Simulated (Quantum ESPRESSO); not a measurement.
# From contact to tunnelling: MgO(001) barriers between V(100) leads, part 3 of 5

Aim: how the conductance falls as the barrier grows, for MgO(001) barriers between V(100) leads.

Quantum ESPRESSO 7.5; plane-wave DFT, PBE, PseudoDojo norm-conserving pseudopotentials.

So far. Step 2 (SCF with pw.x, 1 layer): The run needed 30 iterations to bring the estimated error under 1e-07 Ry; the largest force on any atom, held or free, is 0.83 eV/Å. Step 3 (Transmission with pwcond.x, 1 layer): The run is unpolarised; a magnetic state was not tried, may lie lower and would change T.

## Step 4: SCF with pw.x, 2 layers

System of this step: 2 layers of MgO(001) between V(100) leads. The cell holds 24 atoms: 20 V, 2 O and 2 Mg. Cell: a = 2.990 Å, b = 2.990 Å, c = 34.705 Å, α = 90.0°, β = 90.0°, γ = 90.0°. It derives from MgO. Regions: left lead, 10 atoms (10 V); channel, 4 atoms (2 O and 2 Mg); right lead, 10 atoms (10 V). The structure is stacked along c, and the current runs across the ab planes.

j1.scf.in

```
&control
  prefix = 'j1.scf'
  outdir = './out'
  pseudo_dir = './pseudo'
  calculation = 'scf'
  tprnfor = .true.
/
&system
  ibrav = 0
  nat = 24
  ntyp = 3
  ecutwfc = 76
  ecutrho = 304
  occupations = 'smearing'
  smearing = 'mv'
  degauss = 0.01
/
&electrons
  conv_thr = 1e-07
  mixing_beta = 0.25
  electron_maxstep = 120
  mixing_mode = 'local-TF'
/
ATOMIC_SPECIES
  V   50.9415  V.dojo-sr-pbe-0.4.1-standard.upf
  O   15.9990  O.dojo-sr-pbe-0.4.1-standard.upf
  Mg  24.3050  Mg.dojo-sr-pbe-0.4.1-standard.upf
CELL_PARAMETERS angstrom
  2.99000000000000 0.00000000000000 0.00000000000000
  0.00000000000000 2.99000000000000 0.00000000000000
  0.00000000000000 0.00000000000000 34.70500000000000
ATOMIC_POSITIONS crystal
  V   0.000000000000 0.000000000000 0.000000000000
  V   0.500000000000 0.500000000000 0.043077366374
  V   0.000000000000 0.000000000000 0.086154732747
  V   0.500000000000 0.500000000000 0.129232099121
  V   0.000000000000 0.000000000000 0.172309465495
  V   0.500000000000 0.500000000000 0.215386831869
  V   0.000000000000 0.000000000000 0.258464198242
  V   0.500000000000 0.500000000000 0.301541564616
  V   0.000000000000 0.000000000000 0.344618930990
  V   0.500000000000 0.500000000000 0.387696297363
  O   0.500000000000 0.500000000000 0.448206310330
  Mg  0.000000000000 0.000000000000 0.448206310330
  O   0.000000000000 0.000000000000 0.508716323296
  Mg  0.500000000000 0.500000000000 0.508716323296
  V   0.000000000000 0.000000000000 0.569226336263
  V   0.500000000000 0.500000000000 0.612303702637
  V   0.000000000000 0.000000000000 0.655381069010
  V   0.500000000000 0.500000000000 0.698458435384
  V   0.000000000000 0.000000000000 0.741535801758
  V   0.500000000000 0.500000000000 0.784613168131
  V   0.000000000000 0.000000000000 0.827690534505
  V   0.500000000000 0.500000000000 0.870767900879
  V   0.000000000000 0.000000000000 0.913845267253
  V   0.500000000000 0.500000000000 0.956922633626
K_POINTS automatic
  8 8 1 0 0 0
```

Started as:

```console
$ OMP_NUM_THREADS=1 mpirun -n 4 pw.x -nk 4 -in j1.scf.in > j1.scf.out
```

Log:

```text
[banner, memory and clock lines left out]
Program PWSCF v.7.5 starts
[...]
Message from routine setup:
[...]
number of electrons       =       292.00
     number of Kohn-Sham states=          175
     kinetic-energy cutoff     =      76.0000  Ry
     charge density cutoff     =     304.0000  Ry
[...]
number of k points=    15  Marzari-Vanderbilt smearing, width (Ry)=  0.0100
[...]
Dense  grid:   187555 G-vectors     FFT dimensions: (  32,  32, 375)
[...]
Starting wfcs are  218 randomized atomic wfcs
[...]
estimated scf accuracy    <      50.22785632 Ry
[...]
estimated scf accuracy    <      15.66595408 Ry
[...]
estimated scf accuracy    <       1.54930324 Ry
[...]
estimated scf accuracy    <       2.39170926 Ry
[...]
estimated scf accuracy    <       1.40868313 Ry
[...]
estimated scf accuracy    <       7.26088437 Ry
[...]
estimated scf accuracy    <       2.59670068 Ry
[...]
estimated scf accuracy    <       5.40930819 Ry
[...]
estimated scf accuracy    <       2.66589639 Ry
[...]
estimated scf accuracy    <       2.39632948 Ry
[...]
estimated scf accuracy    <       2.49375197 Ry
[...]
estimated scf accuracy    <       0.06491555 Ry
[...]
estimated scf accuracy    <       2.52770260 Ry
[...]
estimated scf accuracy    <       0.13765537 Ry
[...]
estimated scf accuracy    <       0.02922552 Ry
[...]
estimated scf accuracy    <       0.00156301 Ry
[...]
estimated scf accuracy    <       0.00188273 Ry
[...]
estimated scf accuracy    <       0.00453858 Ry
[...]
estimated scf accuracy    <       0.00635889 Ry
[...]
estimated scf accuracy    <       0.00000679 Ry
[...]
estimated scf accuracy    <       0.00002971 Ry
[...]
estimated scf accuracy    <       0.00001331 Ry
[...]
estimated scf accuracy    <       0.00001392 Ry
[...]
estimated scf accuracy    <       0.00000638 Ry
[...]
estimated scf accuracy    <       0.00000315 Ry
[...]
estimated scf accuracy    <       0.00000035 Ry
[...]
estimated scf accuracy    <       0.00000019 Ry
[...]
the Fermi energy is    16.0061 ev
!    total energy              =   -3256.39353434 Ry
     estimated scf accuracy    <       0.00000009 Ry
     smearing contrib. (-TS)   =       0.00072266 Ry
     internal energy E=F+TS    =   -3256.39425700 Ry
[...]
one-electron contribution =   -1327.07573970 Ry
     hartree contribution      =     795.52762865 Ry
     xc contribution           =    -506.85428521 Ry
     ewald contribution        =   -2217.99186075 Ry
     convergence has been achieved in  28 iterations
[...]
Total force =     0.100606     Total SCF correction =     0.002160
[...]
```

It took 18 min on 4 MPI ranks of Arm Neoverse V2, shared host; peak memory 3.3 GiB.

Read from the output:

| Property | Result |
| --- | --- |
| free energy | -44305.4911 eV |
| Fermi energy | 16.01 eV |

## Step 5: The open system, 2 layers

j1.cond.in

```
&inputcond
  outdir = './out'
  prefixt = 'j1.scf'
  tran_file = 'j1.cond.dat'
  bdl = 2.0000000000
  bds = 11.6070234114
  ikind = 1
  ewind = 4.0
  epsproj = 1e-05
  nz1 = 7
  energy0 = 0.4
  denergy = -0.4
/
15
  0.00000000 0.00000000 0.01562500
  0.00000000 0.12500000 0.06250000
  0.00000000 0.25000000 0.06250000
  0.00000000 0.37500000 0.06250000
  0.00000000 0.50000000 0.03125000
  0.12500000 0.12500000 0.06250000
  0.12500000 0.25000000 0.12500000
  0.12500000 0.37500000 0.12500000
  0.12500000 0.50000000 0.06250000
  0.25000000 0.25000000 0.06250000
  0.25000000 0.37500000 0.12500000
  0.25000000 0.50000000 0.06250000
  0.37500000 0.37500000 0.06250000
  0.37500000 0.50000000 0.06250000
  0.50000000 0.50000000 0.01562500
3
```

Started as:

```console
$ OMP_NUM_THREADS=1 mpirun -n 4 pwcond.x -in j1.cond.in > j1.cond.out
```

Log:

```text
[banner, memory and clock lines left out]
Program PWCOND v.7.5 starts

          URL

     ./out/j1.scf.save/

     IMPORTANT: XC functional enforced from input :
     Exchange-correlation= PBE
                           (   1   4   3   4   0   0   0)
     Any further DFT definition will be discarded
     Please, verify this is what you really want

     Reading collected, re-writing distributed wavefunctions

===== INPUT FILE containing all the regions =====

     GEOMETRY:

     lattice parameter (alat)  =       5.6503  a.u.
[...]
1 -->     2     0.00000     0.87381
   Total T_j, R_j =    0.02253  0.97747

    2 -->     1     0.00000     0.87381
    2 -->     2     0.02253     0.10366
   Total T_j, R_j =    0.02253  0.97747

E-Ef(ev), T(x2 spins) =   -0.4000000   0.0901386
   T_tot     0.40000      0.19501E-01
   T_tot     0.00000      0.12158E+00
   T_tot    -0.40000      0.71336E-01

Note: The following floating-point exceptions are signalling: IEEE_UNDERFLOW_FLAG
Note: The following floating-point exceptions are signalling: IEEE_UNDERFLOW_FLAG
Note: The following floating-point exceptions are signalling: IEEE_UNDERFLOW_FLAG
Note: The following floating-point exceptions are signalling: IEEE_UNDERFLOW_FLAG
```

Run time: 2.3 min. Hardware: 4 MPI ranks; peak memory 0.33 GiB.

Read from the output:

```
transmission at the Fermi level, one spin : 0.06079
conductance                               : 0.06079 G₀
```

Per spin; mean over the k mesh across the current. Table of transmission, zone mean by energy, zero at the Fermi level:

```csv
energy (eV),"transmission, zone mean"
-0.400,0.0357
0.000,0.0608
0.400,0.00975
```

The run is unpolarised; a magnetic state was not tried, may lie lower and would change T.

T goes from 0.509 to 0.0608, a factor of 8.4.

## Step 6: Self-consistent run, 3 layers

System of this step: 3 layers of MgO(001) between V(100) leads. The cell holds 27 atoms: 21 V, 3 O and 3 Mg. Its edges and angles: a = 2.990 Å, b = 2.990 Å, c = 38.300 Å, α = 90.0°, β = 90.0°, γ = 90.0°. It derives from MgO. Regions: left lead, 10 atoms (10 V); channel, 7 atoms (3 O, 3 Mg and 1 V); right lead, 10 atoms (10 V). The structure is stacked along c, and the current runs across the ab planes.

j2.scf.in

```
&control
  prefix = 'j2.scf'
  outdir = './out'
  pseudo_dir = './pseudo'
  calculation = 'scf'
  tprnfor = .true.
/
&system
  ibrav = 0
  nat = 27
  ntyp = 3
  ecutwfc = 76
  ecutrho = 304
  occupations = 'smearing'
  smearing = 'mv'
  degauss = 0.01
/
&electrons
  conv_thr = 1e-07
  mixing_beta = 0.25
  electron_maxstep = 120
  mixing_mode = 'local-TF'
/
ATOMIC_SPECIES
  V   50.9415  V.dojo-sr-pbe-0.4.1-standard.upf
  O   15.9990  O.dojo-sr-pbe-0.4.1-standard.upf
  Mg  24.3050  Mg.dojo-sr-pbe-0.4.1-standard.upf
CELL_PARAMETERS angstrom
  2.99000000000000 0.00000000000000 0.00000000000000
  0.00000000000000 2.99000000000000 0.00000000000000
  0.00000000000000 0.00000000000000 38.30000000000000
ATOMIC_POSITIONS crystal
  V   0.000000000000 0.000000000000 0.000000000000
  V   0.500000000000 0.500000000000 0.039033942559
  V   0.000000000000 0.000000000000 0.078067885117
  V   0.500000000000 0.500000000000 0.117101827676
  V   0.000000000000 0.000000000000 0.156135770235
  V   0.500000000000 0.500000000000 0.195169712794
  V   0.000000000000 0.000000000000 0.234203655352
  V   0.500000000000 0.500000000000 0.273237597911
  V   0.000000000000 0.000000000000 0.312271540470
  V   0.500000000000 0.500000000000 0.351305483029
  O   0.500000000000 0.500000000000 0.406135770235
  Mg  0.000000000000 0.000000000000 0.406135770235
  O   0.000000000000 0.000000000000 0.460966057441
  Mg  0.500000000000 0.500000000000 0.460966057441
  O   0.500000000000 0.500000000000 0.515796344648
  Mg  0.000000000000 0.000000000000 0.515796344648
  V   0.500000000000 0.500000000000 0.570626631854
  V   0.000000000000 0.000000000000 0.609660574413
  V   0.500000000000 0.500000000000 0.648694516971
  V   0.000000000000 0.000000000000 0.687728459530
  V   0.500000000000 0.500000000000 0.726762402089
  V   0.000000000000 0.000000000000 0.765796344648
  V   0.500000000000 0.500000000000 0.804830287206
  V   0.000000000000 0.000000000000 0.843864229765
  V   0.500000000000 0.500000000000 0.882898172324
  V   0.000000000000 0.000000000000 0.921932114883
  V   0.500000000000 0.500000000000 0.960966057441
K_POINTS automatic
  8 8 1 0 0 0
```

Started as:

```console
$ OMP_NUM_THREADS=1 mpirun -n 4 pw.x -nk 4 -in j2.scf.in > j2.scf.out
```

Log:

```text
[banner, memory and clock lines left out]
Program PWSCF v.7.5 starts
[...]
Message from routine setup:
[...]
number of electrons       =       321.00
     number of Kohn-Sham states=          193
     kinetic-energy cutoff     =      76.0000  Ry
     charge density cutoff     =     304.0000  Ry
[...]
number of k points=    15  Marzari-Vanderbilt smearing, width (Ry)=  0.0100
[...]
Dense  grid:   206873 G-vectors     FFT dimensions: (  32,  32, 405)
[...]
Starting wfcs are  237 randomized atomic wfcs
[...]
estimated scf accuracy    <      56.88184303 Ry
[...]
estimated scf accuracy    <      16.46318383 Ry
[...]
estimated scf accuracy    <       1.31167519 Ry
[...]
estimated scf accuracy    <       2.01691785 Ry
[...]
estimated scf accuracy    <       1.91243266 Ry
[...]
estimated scf accuracy    <       2.18120319 Ry
[...]
estimated scf accuracy    <      12.81391898 Ry
[...]
estimated scf accuracy    <      13.81103629 Ry
[...]
estimated scf accuracy    <       8.31747431 Ry
[...]
estimated scf accuracy    <       0.91581476 Ry
[...]
estimated scf accuracy    <       1.26522641 Ry
[...]
estimated scf accuracy    <       0.52087606 Ry
[...]
estimated scf accuracy    <       0.28500853 Ry
[...]
estimated scf accuracy    <       0.11736554 Ry
[...]
estimated scf accuracy    <       0.08432452 Ry
[...]
estimated scf accuracy    <       0.17053886 Ry
[...]
estimated scf accuracy    <       0.36585915 Ry
[...]
estimated scf accuracy    <       0.00433675 Ry
[...]
estimated scf accuracy    <       0.03470135 Ry
[...]
estimated scf accuracy    <       0.01496273 Ry
[...]
estimated scf accuracy    <       0.00040980 Ry
[...]
estimated scf accuracy    <       0.00003678 Ry
[...]
estimated scf accuracy    <       0.00022350 Ry
[...]
estimated scf accuracy    <       0.00025042 Ry
[...]
estimated scf accuracy    <       0.00003876 Ry
[...]
estimated scf accuracy    <       0.00001883 Ry
[...]
estimated scf accuracy    <       0.00001413 Ry
[...]
estimated scf accuracy    <       0.00000058 Ry
[...]
estimated scf accuracy    <       0.00000042 Ry
[...]
estimated scf accuracy    <       0.00000019 Ry
[...]
the Fermi energy is    15.8416 ev
!    total energy              =   -3556.11104487 Ry
     estimated scf accuracy    <       0.00000002 Ry
     smearing contrib. (-TS)   =       0.00061548 Ry
     internal energy E=F+TS    =   -3556.11166035 Ry
[...]
one-electron contribution =   -1575.63361945 Ry
     hartree contribution      =     930.26124792 Ry
     xc contribution           =    -554.25033497 Ry
     ewald contribution        =   -2356.48895385 Ry
     convergence has been achieved in  31 iterations
[...]
Total force =     0.101918     Total SCF correction =     0.000895
[...]
```

It took 26 min on 4 MPI ranks; peak memory 3.9 GiB; 1.7 h of CPU time.

Read from the output:

```
free energy  : -48383.3556 eV
Fermi energy : 15.84 eV
```

## Step 7: Transmission with pwcond.x, 3 layers

j2.cond.in, as its differences from j1.cond.in of step 5:

```diff
@@ -2,6 +2,6 @@
   outdir = './out'
-  prefixt = 'j1.scf'
-  tran_file = 'j1.cond.dat'
+  prefixt = 'j2.scf'
+  tran_file = 'j2.cond.dat'
   bdl = 2.0000000000
-  bds = 11.6070234114
+  bds = 12.8093645485
   ikind = 1
```

Started as:

```console
$ OMP_NUM_THREADS=1 mpirun -n 4 pwcond.x -in j2.cond.in > j2.cond.out
```

Log:

```text
[banner, memory and clock lines left out]
Program PWCOND v.7.5 starts

          URL

     ./out/j2.scf.save/

     IMPORTANT: XC functional enforced from input :
     Exchange-correlation= PBE
                           (   1   4   3   4   0   0   0)
     Any further DFT definition will be discarded
     Please, verify this is what you really want

     Reading collected, re-writing distributed wavefunctions

===== INPUT FILE containing all the regions =====

     GEOMETRY:

     lattice parameter (alat)  =       5.6503  a.u.
[...]
1 -->     2     0.00000     0.79463
   Total T_j, R_j =    0.00171  0.99829

    2 -->     1     0.00000     0.79463
    2 -->     2     0.00171     0.20366
   Total T_j, R_j =    0.00171  0.99829

E-Ef(ev), T(x2 spins) =   -0.4000000   0.0068449
   T_tot     0.40000      0.17684E-02
   T_tot     0.00000      0.34171E-02
   T_tot    -0.40000      0.14008E-02

Note: The following floating-point exceptions are signalling: IEEE_UNDERFLOW_FLAG
Note: The following floating-point exceptions are signalling: IEEE_UNDERFLOW_FLAG
Note: The following floating-point exceptions are signalling: IEEE_UNDERFLOW_FLAG
Note: The following floating-point exceptions are signalling: IEEE_UNDERFLOW_FLAG
```

Run time: 2.7 min. Hardware: 4 MPI ranks; peak memory 0.35 GiB; 11 min of CPU time.

Numbers from this step:

```
transmission at the Fermi level, one spin : 0.001709
conductance                               : 0.001709 G₀
```

Per spin; mean over the k mesh across the current. The transmission, zone mean by energy, zero at the Fermi level:

```csv
energy (eV),"transmission, zone mean"
-0.400,7.0e-4
0.000,0.00171
0.400,8.8e-4
```

At 0.000 eV; k in fractions of b1, b2. Transmission by k point:

```csv
k1,k2,weight,t,channels
0,0,0.01562,2.50e-7,1
0,0.125,0.0625,3.39e-4,3
0,0.25,0.0625,0.009782,3
0,0.375,0.0625,0.001137,5
0,0.5,0.03125,0.008967,4
0.125,0.125,0.0625,0.001198,3
0.125,0.25,0.125,1.31e-4,3
0.125,0.375,0.125,8.64e-4,4
0.125,0.5,0.0625,0.005233,4
0.25,0.25,0.0625,2.45e-6,1
0.25,0.375,0.125,9.44e-5,1
0.25,0.5,0.0625,1.31e-5,2
0.375,0.375,0.0625,2.37e-4,2
0.375,0.5,0.0625,0.001882,2
0.5,0.5,0.01562,0.003404,2
```

The run is unpolarised; a magnetic state was not tried, may lie lower and would change T.

T goes from 0.0608 to 0.00171, a factor of 36.

## Step 8: SCF with pw.x, 4 layers

System of this step: 4 layers of MgO(001) between V(100) leads. The cell holds 28 atoms: 20 V, 4 O and 4 Mg. Cell: a = 2.990 Å, b = 2.990 Å, c = 38.905 Å, α = 90.0°, β = 90.0°, γ = 90.0°. It derives from MgO. Regions: left lead, 10 atoms (10 V); channel, 8 atoms (4 O and 4 Mg); right lead, 10 atoms (10 V). The structure is stacked along c, and the current runs across the ab planes.

j3.scf.in

```
&control
  prefix = 'j3.scf'
  outdir = './out'
  pseudo_dir = './pseudo'
  calculation = 'scf'
  tprnfor = .true.
/
&system
  ibrav = 0
  nat = 28
  ntyp = 3
  ecutwfc = 76
  ecutrho = 304
  occupations = 'smearing'
  smearing = 'mv'
  degauss = 0.01
/
&electrons
  conv_thr = 1e-07
  mixing_beta = 0.25
  electron_maxstep = 120
  mixing_mode = 'local-TF'
/
ATOMIC_SPECIES
  V   50.9415  V.dojo-sr-pbe-0.4.1-standard.upf
  O   15.9990  O.dojo-sr-pbe-0.4.1-standard.upf
  Mg  24.3050  Mg.dojo-sr-pbe-0.4.1-standard.upf
CELL_PARAMETERS angstrom
  2.99000000000000 0.00000000000000 0.00000000000000
  0.00000000000000 2.99000000000000 0.00000000000000
  0.00000000000000 0.00000000000000 38.90500000000000
ATOMIC_POSITIONS crystal
  V   0.000000000000 0.000000000000 0.000000000000
  V   0.500000000000 0.500000000000 0.038426937412
  V   0.000000000000 0.000000000000 0.076853874823
  V   0.500000000000 0.500000000000 0.115280812235
  V   0.000000000000 0.000000000000 0.153707749647
  V   0.500000000000 0.500000000000 0.192134687058
  V   0.000000000000 0.000000000000 0.230561624470
  V   0.500000000000 0.500000000000 0.268988561882
  V   0.000000000000 0.000000000000 0.307415499293
  V   0.500000000000 0.500000000000 0.345842436705
  O   0.500000000000 0.500000000000 0.399820074541
  Mg  0.000000000000 0.000000000000 0.399820074541
  O   0.000000000000 0.000000000000 0.453797712376
  Mg  0.500000000000 0.500000000000 0.453797712376
  O   0.500000000000 0.500000000000 0.507775350212
  Mg  0.000000000000 0.000000000000 0.507775350212
  O   0.000000000000 0.000000000000 0.561752988048
  Mg  0.500000000000 0.500000000000 0.561752988048
  V   0.000000000000 0.000000000000 0.615730625884
  V   0.500000000000 0.500000000000 0.654157563295
  V   0.000000000000 0.000000000000 0.692584500707
  V   0.500000000000 0.500000000000 0.731011438118
  V   0.000000000000 0.000000000000 0.769438375530
  V   0.500000000000 0.500000000000 0.807865312942
  V   0.000000000000 0.000000000000 0.846292250353
  V   0.500000000000 0.500000000000 0.884719187765
  V   0.000000000000 0.000000000000 0.923146125177
  V   0.500000000000 0.500000000000 0.961573062588
K_POINTS automatic
  8 8 1 0 0 0
```

Started as:

```console
$ OMP_NUM_THREADS=1 mpirun -n 4 pw.x -nk 4 -in j3.scf.in > j3.scf.out
```

Log:

```text
[banner, memory and clock lines left out]
Program PWSCF v.7.5 starts
[...]
Message from routine setup:
[...]
number of electrons       =       324.00
     number of Kohn-Sham states=          194
     kinetic-energy cutoff     =      76.0000  Ry
     charge density cutoff     =     304.0000  Ry
[...]
number of k points=    15  Marzari-Vanderbilt smearing, width (Ry)=  0.0100
[...]
Dense  grid:   210265 G-vectors     FFT dimensions: (  32,  32, 432)
[...]
Starting wfcs are  236 randomized atomic wfcs
[...]
estimated scf accuracy    <      55.71564169 Ry
[...]
estimated scf accuracy    <      16.13591033 Ry
[...]
estimated scf accuracy    <       1.45301909 Ry
[...]
estimated scf accuracy    <       2.77459340 Ry
[...]
estimated scf accuracy    <       1.88024553 Ry
[...]
estimated scf accuracy    <       4.55303407 Ry
[...]
estimated scf accuracy    <      39.61113897 Ry
[...]
estimated scf accuracy    <       4.18683331 Ry
[...]
estimated scf accuracy    <       0.39639521 Ry
[...]
estimated scf accuracy    <       0.30185135 Ry
[...]
estimated scf accuracy    <       0.50242324 Ry
[...]
estimated scf accuracy    <       0.11619336 Ry
[...]
estimated scf accuracy    <       0.23143289 Ry
[...]
estimated scf accuracy    <       0.02802691 Ry
[...]
estimated scf accuracy    <       0.07637441 Ry
[...]
estimated scf accuracy    <       0.08173747 Ry
[...]
estimated scf accuracy    <       0.00934557 Ry
[...]
estimated scf accuracy    <       0.05639319 Ry
[...]
estimated scf accuracy    <       0.01173642 Ry
[...]
estimated scf accuracy    <       0.00828372 Ry
[...]
estimated scf accuracy    <       0.00308072 Ry
[...]
estimated scf accuracy    <       0.00093872 Ry
[...]
estimated scf accuracy    <       0.00124419 Ry
[...]
estimated scf accuracy    <       0.00005903 Ry
[...]
estimated scf accuracy    <       0.00003168 Ry
[...]
estimated scf accuracy    <       0.00000502 Ry
[...]
estimated scf accuracy    <       0.00000799 Ry
[...]
estimated scf accuracy    <       0.00000323 Ry
[...]
estimated scf accuracy    <       0.00000785 Ry
[...]
estimated scf accuracy    <       0.00000246 Ry
[...]
estimated scf accuracy    <       0.00000361 Ry
[...]
estimated scf accuracy    <       0.00000034 Ry
[...]
estimated scf accuracy    <       0.00000203 Ry
[...]
estimated scf accuracy    <       0.00000032 Ry
[...]
estimated scf accuracy    <       0.00000012 Ry
[...]
the Fermi energy is    15.6193 ev
!    total energy              =   -3560.59596715 Ry
     estimated scf accuracy    <       0.00000001 Ry
     smearing contrib. (-TS)   =       0.00087895 Ry
     internal energy E=F+TS    =   -3560.59684610 Ry
[...]
one-electron contribution =   -1694.92320534 Ry
     hartree contribution      =     987.65175944 Ry
     xc contribution           =    -555.83464539 Ry
     ewald contribution        =   -2297.49075481 Ry
     convergence has been achieved in  36 iterations
[...]
Total force =     0.101432     Total SCF correction =     0.000402
[...]
```

Elapsed: 31 min, on 4 MPI ranks; peak memory 4 GiB; 2.1 h of CPU time.

This step gave:

```
free energy  : -48444.3761 eV
Fermi energy : 15.62 eV
```

(Continued in part 4 of 5.)

[Logs are printed without paths, hosts, clocks, repeated set-up lines and the standing remarks that a program may print on its own settings, such as how far it seeks lower states.]

[Hosts, paths, dates, database ids (printed as entryN), source tags and the programs' standing remarks are cut or masked in the printed files.]

[Maps of the electrostatic potential energy from the unnamed code leave out the sawtooth potential of an applied field or a dipole correction, so their vacuum need not be flat; planar profiles and work functions include it.]
